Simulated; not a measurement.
# SiC/Cd: a contact from a semiconductor to a metal, part 5 of 5

Is SiC/Cd a contact for electrons or for holes? The semiconductor is SiC zinc blende(111), undoped, with its far face capped by hydrogen, and the metal is Cd hcp(0001), in direct contact. After relaxation the nearest pair at the metal is Cd–Si at 3.07 Å, at a slant. The common net has a side of 3.097 Å, which strains the semiconductor by +0.0 % and the metal by +2.2 %, against typed lattice constants near PBE's. The first steps treat the bulk crystals alone.

PBE DFT, plane waves, PAW files (the session's first sound run).

So far. Step 7 (The contact's transmission, atomic planes in the …): The semiconductor's channels close between -1.20 and +0.25 eV. In the worse lead the potential repeats within 19 meV, which the program lets pass.

### 9. The first cell with another functional, cutoff 500 eV

This step: r2SCAN DFT, plane waves, PAW files; ballistic transmission by layer matching between semi-infinite leads.

System of this step: SiC/Cd. The cell holds 39 atoms: 13 C, 13 Si, 12 Cd and 1 H. Its edges and angles: a = 3.097 Å, b = 3.097 Å, c = 93.549 Å, α = 90.0°, β = 90.0°, γ = 120.0°. Regions: left electrode, 20 atoms (10 C and 10 Si); barrier, 6 atoms (3 C and 3 Si); right electrode, 12 atoms (12 Cd). Vacuum lies along c.

r2SCAN opens the gap somewhat, so the first cell is run again with it to see how the barriers share the change.

input.yaml reads:

```yaml
crystal:
  lattice:
    - [3.097, 0.0, 0.0]
    - [-1.5485, 2.6820806755, 0.0]
    - [0.0, 0.0, 93.5488055543]
  atoms:
    - { symbol: C, position: [0.66666667, 0.33333333, 0.1614130711] }
    - { symbol: Si, position: [0.0, 0.0, 0.1681700717] }
    - { symbol: C, position: [0.0, 0.0, 0.1884435865] }
    - { symbol: Si, position: [0.33333333, 0.66666667, 0.1952005871] }
    - { symbol: C, position: [0.33333333, 0.66666667, 0.2154741019] }
    - { symbol: Si, position: [0.66666667, 0.33333333, 0.2222311025] }
    - { symbol: C, position: [0.66666667, 0.33333333, 0.2425046173] }
    - { symbol: Si, position: [0.0, 0.0, 0.2492616179] }
    - { symbol: C, position: [0.0, 0.0, 0.2695351327] }
    - { symbol: Si, position: [0.33333333, 0.66666667, 0.2762921333] }
    - { symbol: C, position: [0.33333333, 0.66666667, 0.2965656482] }
    - { symbol: Si, position: [0.66666667, 0.33333333, 0.3033226488] }
    - { symbol: C, position: [0.66666667, 0.33333333, 0.3235961636] }
    - { symbol: Si, position: [0.0, 0.0, 0.3303531642] }
    - { symbol: C, position: [0.0, 0.0, 0.350626679] }
    - { symbol: Si, position: [0.33333333, 0.66666667, 0.3573836796] }
    - { symbol: C, position: [0.33333333, 0.66666667, 0.3776571944] }
    - { symbol: Si, position: [0.66666667, 0.33333333, 0.384414195] }
    - { symbol: C, position: [0.66666667, 0.33333333, 0.4046835369] }
    - { symbol: Si, position: [0.0, 0.0, 0.4114368232] }
    - { symbol: C, position: [0.0, 0.0, 0.4317134065] }
    - { symbol: Si, position: [0.33333333, 0.66666667, 0.4384556399] }
    - { symbol: C, position: [0.33333333, 0.66666667, 0.4587513184] }
    - { symbol: Si, position: [0.66666667, 0.33333333, 0.4654687753] }
    - { symbol: C, position: [0.66666667, 0.33333333, 0.4858203977] }
    - { symbol: Si, position: [0.0, 0.0, 0.4926399437] }
    - { symbol: Cd, position: [0.33333333, 0.66666667, 0.5193036388] }
    - { symbol: Cd, position: [0.0, 0.0, 0.5467136324] }
    - { symbol: Cd, position: [0.33333333, 0.66666667, 0.5741489587] }
    - { symbol: Cd, position: [0.0, 0.0, 0.604837463] }
    - { symbol: Cd, position: [0.33333333, 0.66666667, 0.6355259672] }
    - { symbol: Cd, position: [0.0, 0.0, 0.6662144715] }
    - { symbol: Cd, position: [0.33333333, 0.66666667, 0.6969029757] }
    - { symbol: Cd, position: [0.0, 0.0, 0.72759148] }
    - { symbol: Cd, position: [0.33333333, 0.66666667, 0.7582799842] }
    - { symbol: Cd, position: [0.0, 0.0, 0.7889684885] }
    - { symbol: Cd, position: [0.33333333, 0.66666667, 0.8196569928] }
    - { symbol: Cd, position: [0.0, 0.0, 0.850345497] }
    - { symbol: H, position: [0.66666667, 0.33333333, 0.149654503] }
kpoints:
  mp_grid: { grid: [12, 12, 1] }
scf:
  occupations: { method: fermi_dirac, width: 0.1 }
  max_iter: 150
hamiltonian:
  xc: r2scan
efield:
  axis: 3
  dipole_correction: true
output:
  transmission:
    kmesh: [18, 18]
    e_range: [-2.5, 2.5]
    de: 0.05
    leads: [[8, 10], [32, 34]]
  dos: { projected: true, e_range: [-6, 5], de: 0.05 }
  write_potential: true
  write_density: true
  volumetric_format: npy
```

On the command line:

```bash
$ dft run input.yaml --threads 4 --pin off --max-ram 12288MiB --backend cpu --events-out ev --progress --plain --runs-dir out
```

Numbers of over 12 decimals in the logs are rounded to 6 here.

The log of the run:

```text
[...]
Crystal: 39 atoms, lattice volume = 777.054 Å³
Basis set: ecut = 500 eV, 19865 PW (Γ), exchange–correlation on 96×96×2880 points (64 copies of the dense FFT grid, shifted against one another)
Bands: 212, of which v1, the nominal top of the filled ones, is band 173 counted from 1 (172 counted from 0)
Symmetry: 6 space group operations
[...]
k-points: 19 of 144 (time reversal used)
[...]
SCF iter   1: F=—  HF=-110819.484097 eV  |F-HF|=—  |Δ(HF+E_count)|=         —  Δρ=5.31e-3  dr2=1.02e0  dr2_τ=2.49e0  ethr=1.77e-3  p=-0.080 e·Å  D=-1.85e-2 V/Å  ΔV_dip=1.73 eV  dr2_dipole=3.77e-4  V_vac-E_F(+/−)=3.70/1.97 eV  ⟨swp⟩=9.2  Hψ=19064  notcnv=0  defer=254
[...]
SCF iter  23: F=-110820.007294 eV  HF=-110820.007294 eV  |F-HF|=3.51e-8  |Δ(HF+E_count)|=   2.17e-9  Δρ=2.40e-7  dr2=3.10e-8  dr2_τ=1.53e-11  ethr=2.85e-12  p=-0.037 e·Å  D=-8.65e-3 V/Å  ΔV_dip=0.81 eV  dr2_dipole=2.07e-9  V_vac-E_F(+/−)=3.85/3.04 eV  ⟨swp⟩=4.3  Hψ=7311  notcnv=0
SCF 1 converged in 23 iterations: F = -110820.007294 eV  dr2 = 3.10e-8
[...]
transmission: 212 of 2072 steps passed
transmission: 420 of 2072 steps passed
[...]
transmission: 2072 of 2072 steps passed
[...]
SCF converged after 23 iterations
an eigenvalue changed by more than its tolerance at an iteration that met the thresholds in force, so the SCF went on 2 times, its first undamped step at iteration 17: the last check found none over its tolerance
Free energy (F): -110820.007294 eV
[...]
Internal energy: -110819.872321 eV  (E = F + TS)
E sigma→0 (E₀):  -110819.939808 eV
Entropy (-TS):   -0.134973 eV (-3.461 meV/atom)
Fermi energy:    7.544496 eV
Dipole field:    D = -0.008683 V/Å  (p = -0.037289 e·Å, saw-weighted, corrected)
Work function:   Φ+ = 3.8506 eV   Φ− = 3.0383 eV
[...]
--- Band table (eV; the first three rows and the last of 19) ---
  k-point 0: bands = [... 169 lower, 6.0908, 6.1518, 6.1518, 6.2534, 6.2534, 6.9300, 7.9898, 9.0312, ... 35 higher]
  k-point 1: bands = [... 169 lower, 5.9790, 6.0065, 6.1000, 6.1775, 6.1803, 7.0919, 8.1429, 9.1725, ... 35 higher]
  k-point 2: bands = [... 169 lower, 5.7989, 5.8910, 5.9601, 6.0379, 6.6418, 7.5697, 8.5875, 9.5763, ... 35 higher]
  k-point 18: bands = [... 169 lower, 7.8137, 7.9479, 7.9837, 8.1332, 8.1339, 8.3001, 8.3949, 8.5453, ... 35 higher]
--- Transmission ---
  basis      : 85 plane waves across, 56 finite elements along
  points     : 37, standing for a mesh of 18 x 18
[...]
channels       : 0.000000e0 a spin
[...]
slowest decay  : 0.1570 /Å at (0.5000, 0.0000)
[...]
channels       : 6.820988e-1 a spin
[...]
slowest decay  : 0.0374 /Å at (0.3889, 0.0556)
  junction   : crystal 0 to crystal 1, 31.54 to 63.76 Å
    transmission   : 0.000000e0 a spin
[...]
```

Wall time 10 min (4 threads of Arm Neoverse V2, shared host); peak memory 7.6 GiB; 40 min of CPU time.

Numbers from this step:

```yaml
free_energy: -110820.0073 eV
fermi_energy: 7.544 eV
channels_of_the_upper_lead: 0.6821
potential_step_in_the_lower_lead: 2.2 meV
potential_step_in_the_upper_lead: 16.4 meV
work_function_upper_face: 3.851 eV
work_function_lower_face: 3.038 eV
dipole_moment: -0.03729 e·Å
dipole_field: -0.008683 V/Å
```

One spin. Table of transmission, zone mean by energy, zero at the Fermi level:

| energy (eV) | transmission, zone mean |
| --- | --- |
| -2.400 | 0.270 |
| -2.200 | 0.228 |
| -2.000 | 0.125 |
| -1.800 | 0.0893 |
| -1.600 | 0.0729 |
| -1.400 | 0.0122 |
| -1.200 | 0 |
| -1.000 | 0 |
| -0.800 | 0 |
| -0.600 | 0 |
| -0.400 | 0 |
| -0.200 | 0 |
| 0.000 | 0 |
| 0.200 | 0 |
| 0.400 | 0.00157 |
| 0.600 | 0.0112 |
| 0.800 | 0.0237 |
| 1.000 | 0.0404 |
| 1.200 | 0.0691 |
| 1.400 | 0.134 |
| 1.600 | 0.185 |
| 1.800 | 0.206 |
| 2.000 | 0.227 |
| 2.200 | 0.301 |
| 2.400 | 0.351 |

One spin. Table of open channels, zone mean by energy, zero at the Fermi level:

```csv
energy (eV),lower lead,upper lead
-2.400,0.972,0.725
-2.200,0.75,0.790
-2.000,0.583,0.762
-1.800,0.398,0.799
-1.600,0.213,0.781
-1.400,0.0648,0.744
-1.200,0,0.836
-1.000,0,0.744
-0.800,0,0.744
-0.600,0,0.762
-0.400,0,0.614
-0.200,0,0.608
0.000,0,0.682
0.200,0,0.756
0.400,0.00926,0.873
0.600,0.0648,0.892
0.800,0.0648,0.929
1.000,0.139,1.10
1.200,0.176,1.11
1.400,0.213,1.13
1.600,0.306,1.21
1.800,0.343,1.28
2.000,0.361,1.27
2.200,0.472,1.25
2.400,0.565,1.29
```

Projected DOS an atom over height of the atomic layer and energy from the Fermi level. Layers: H C Si C Si C Si C Si C Si C Si C Si C Si C Si C Si C Si C Si C Si Cd Cd Cd Cd Cd Cd Cd Cd Cd Cd Cd Cd; projections on atoms miss part of the total, and the computed bands can run out at the top of the range; a column is the mean of 3 neighbouring layers, the last of those left over.

Ten even steps from '0' (0.000 states/eV) to '9' (0.619 states/eV), each cell a mean:
```
4454645450000
4454544340000
3343434340000
2222222230000
1221212121001
0111111121111
0111101121111
0000000012222
0000000013222
0000000023222
0000000011111
0000000011122
0000000011222
2324242322333
3646464643333
4968686853334
5969696962444
5979797963333
5989797972333
4968686872334
5757676763343
5555454553222
```
Columns: height of the atomic layer (Å) from 14.9 to 76.7 (not evenly spaced); rows upwards: energy from the Fermi level (eV) from -6 to 5.

The semiconductor's channels close between -1.40 and +0.40 eV. In the worse lead the potential repeats within 16 meV, which the program lets pass.

### 10. A repeat with changed settings

This step: PBE DFT, plane waves, PAW files; ballistic transmission by layer matching between semi-infinite leads; changed: kpoints.mp_grid.grid = [4, 4, 1], scf.occupations.method = "cold", scf.occupations.width = 0.005.

This run repeats an earlier one, its twin (the mis run, 6 atomic planes between the electrodes), with three settings changed (kpoints.mp_grid.grid, scf.occupations.method, scf.occupations.width; files written aside). It is meant to test whether the SCF mesh is converged and how much rests on the smearing. Where the input is shown as a difference, that is against the step before, not the twin.

Changes to input.yaml since step 9:

```diff
@@ -46,8 +46,8 @@
 kpoints:
-  mp_grid: { grid: [12, 12, 1] }
+  mp_grid: { grid: [4, 4, 1] }
 scf:
-  occupations: { method: fermi_dirac, width: 0.1 }
+  occupations: { method: cold, width: 0.005 }
   max_iter: 150
 hamiltonian:
-  xc: r2scan
+  xc: pbe
 efield:
```

The log of the run:

```text
[...]
Crystal: 39 atoms, lattice volume = 777.054 Å³
Basis set: ecut = 420 eV, 15121 PW (Γ)
Bands: 212, of which v1, the nominal top of the filled ones, is band 173 counted from 1 (172 counted from 0)
Symmetry: 6 space group operations
[...]
k-points: 4 of 16 (time reversal used)
[...]
SCF iter   1: F=—  HF=-110601.511829 eV  |F-HF|=—  |Δ(HF+E_count)|=         —  Δρ=2.59e-3  dr2=2.51e0  ethr=1.77e-3  p=-0.080 e·Å  D=-1.85e-2 V/Å  ΔV_dip=1.73 eV  dr2_dipole=1.12e-2  V_vac-E_F(+/−)=3.81/2.08 eV  ⟨swp⟩=7.8  Hψ=3820  notcnv=0  defer=61
[...]
SCF iter  80: F=-110601.451640 eV  HF=-110601.451640 eV  |F-HF|=9.78e-8  |Δ(HF+E_count)|=   1.25e-9  S|Δr|=    0.00e0  Δρ=6.02e-7  dr2=9.79e-8  ethr=2.90e-11  p=-0.023 e·Å  D=-5.26e-3 V/Å  ΔV_dip=0.49 eV  dr2_dipole=2.32e-9  V_vac-E_F(+/−)=3.69/3.20 eV  ⟨swp⟩=19.5  Hψ=3253  notcnv=0
SCF 1 converged in 80 iterations: F = -110601.451640 eV  dr2 = 9.79e-8
[...]
transmission: 213 of 2109 steps passed
transmission: 423 of 2109 steps passed
[...]
transmission: 2109 of 2109 steps passed
[...]
SCF converged after 80 iterations
Stability not checked: this state was not tested for a lower state beside it, because cold or Methfessel-Paxton smearing, or corrected tetrahedra, fill the levels in a way that the test cannot read (fill_not_monotonic; see scf.lower_state_search)
Free energy (F): -110601.451640 eV
[...]
Internal energy: -110601.450804 eV  (E = F + TS)
E sigma→0 (E₀):  -110601.451361 eV
Entropy (-TS):   -0.000837 eV (-0.021 meV/atom)
Fermi energy:    7.442641 eV
Dipole field:    D = -0.005225 V/Å  (p = -0.022439 e·Å, saw-weighted, corrected)
Work function:   Φ+ = 3.6895 eV   Φ− = 3.2006 eV
[...]
--- Band table (eV) ---
  k-point 0: bands = [... 169 lower, 6.2743, 6.3583, 6.3583, 6.5076, 6.5076, 6.9833, 7.9815, 8.9683, ... 35 higher]
  k-point 1: bands = [... 169 lower, 5.7789, 5.8015, 5.9076, 6.8950, 7.4469, 8.3026, 9.1742, 9.8846, ... 35 higher]
  k-point 2: bands = [... 169 lower, 6.1071, 6.1460, 6.4426, 6.5528, 7.3952, 7.4449, 7.6471, 7.7551, ... 35 higher]
  k-point 3: bands = [... 169 lower, 6.9059, 7.4406, 7.9745, 8.4540, 9.1459, 9.5967, 9.6797, 9.8721, ... 35 higher]
--- Transmission ---
  basis      : 73 plane waves across, 57 finite elements along
  points     : 37, standing for a mesh of 18 x 18
[...]
channels       : 0.000000e0 a spin
[...]
slowest decay  : 0.1430 /Å at (0.5000, 0.0000)
[...]
channels       : 7.006173e-1 a spin
[...]
slowest decay  : 0.0157 /Å at (0.3889, 0.0000)
  junction   : crystal 0 to crystal 1, 31.54 to 63.76 Å
    transmission   : 0.000000e0 a spin
[...]
```

Wall time 3.1 min (4 threads); peak memory 2.7 GiB.

Residual by cycle:

cycle, log10 residual and a bar from the least value:
```
        1        0.4 ##############################
        8       -0.7 #########################
       15       -1.8 #####################
       23       -2.7 #################
       30       -3.4 ###############
       37       -3.8 #############
       44       -4.5 ##########
       51       -4.9 ########
       58       -5.4 ######
       66       -5.9 ####
       73       -6.2 ###
       80       -7.0
```

The setting was moved on purpose (kpoints.mp_grid.grid = [4, 4, 1], scf.occupations.method = "cold" and scf.occupations.width = 0.005), yet the run converged, and its energy lies within 1 meV an atom of the base run's, at the same geometry.

Side by side:

```
                              quantity    this run   sound run  difference
                      free energy (eV)  -110601.45  -110601.48      0.0323
                     Fermi energy (eV)      7.4426      7.4987     -0.0561
            channels of the upper lead     0.70062     0.71914     -0.0185
potential step in the lower lead (meV)        11.8         6.9         4.9
potential step in the upper lead (meV)       102.4         9.7        92.7
        work function, upper face (eV)      3.6895      3.8347      -0.145
        work function, lower face (eV)      3.2006      3.1005       0.100
                   dipole moment (e·Å)   -0.022439   -0.033700      0.0113
                    dipole field (V/Å)  -0.0052253  -0.0078476     0.00262
```

The two runs differ clearly in the potential step in the upper lead: 102 meV against 9.7 meV.

### 11. Results

```
valence edge of the semiconductor lead against the Fermi level, 6 planes     : -1.15 eV
conduction edge of the semiconductor lead against the Fermi level, 6 planes  : +0.30 eV
valence edge of the semiconductor lead against the Fermi level, 10 planes    : -1.15 eV
conduction edge of the semiconductor lead against the Fermi level, 10 planes : +0.25 eV
valence edge of the semiconductor lead against the Fermi level, 14 planes    : -1.20 eV
conduction edge of the semiconductor lead against the Fermi level, 14 planes : +0.25 eV
valence edge of the semiconductor lead against the Fermi level, r2SCAN       : -1.40 eV
conduction edge of the semiconductor lead against the Fermi level, r2SCAN    : +0.40 eV
```

What this shows: The metal's Fermi level lies in the gap of the semiconductor, 0.30 eV under the first conduction channel and 1.15 eV over the last valence one, as read in the lead, away from the contact; bands can bend on the way there. The edges are read from the typed mesh and energy grid, to 0.05 eV at best. Adding 8 atomic planes to the layer under the metal moves the conduction edge by -0.05 eV, about one grid step or less. r2SCAN moves the edges to -1.40 and +0.40 eV, 1.80 eV apart on the grid against 1.45 eV. The semiconductor is undoped and only a few nanometres thick, with its far face capped by hydrogen. A semilocal functional narrows gaps, and the two barriers add up to the gap, so their sum is too small. No spin-orbit coupling, phonons, disorder or image charges enter; the interfaces are ordered, one cell wide and lattice-matched by strain. Semilocal gaps are too small, which can bring a band edge of the barrier nearer to the Fermi level than it is.

[Logs are printed without paths, hosts, clocks, repeated set-up lines and the standing remarks that a program may print on its own settings, such as how far it seeks lower states.]

[Hosts, paths, dates, database ids (printed as entryN), source tags and the programs' standing remarks are cut or masked in the printed files.]
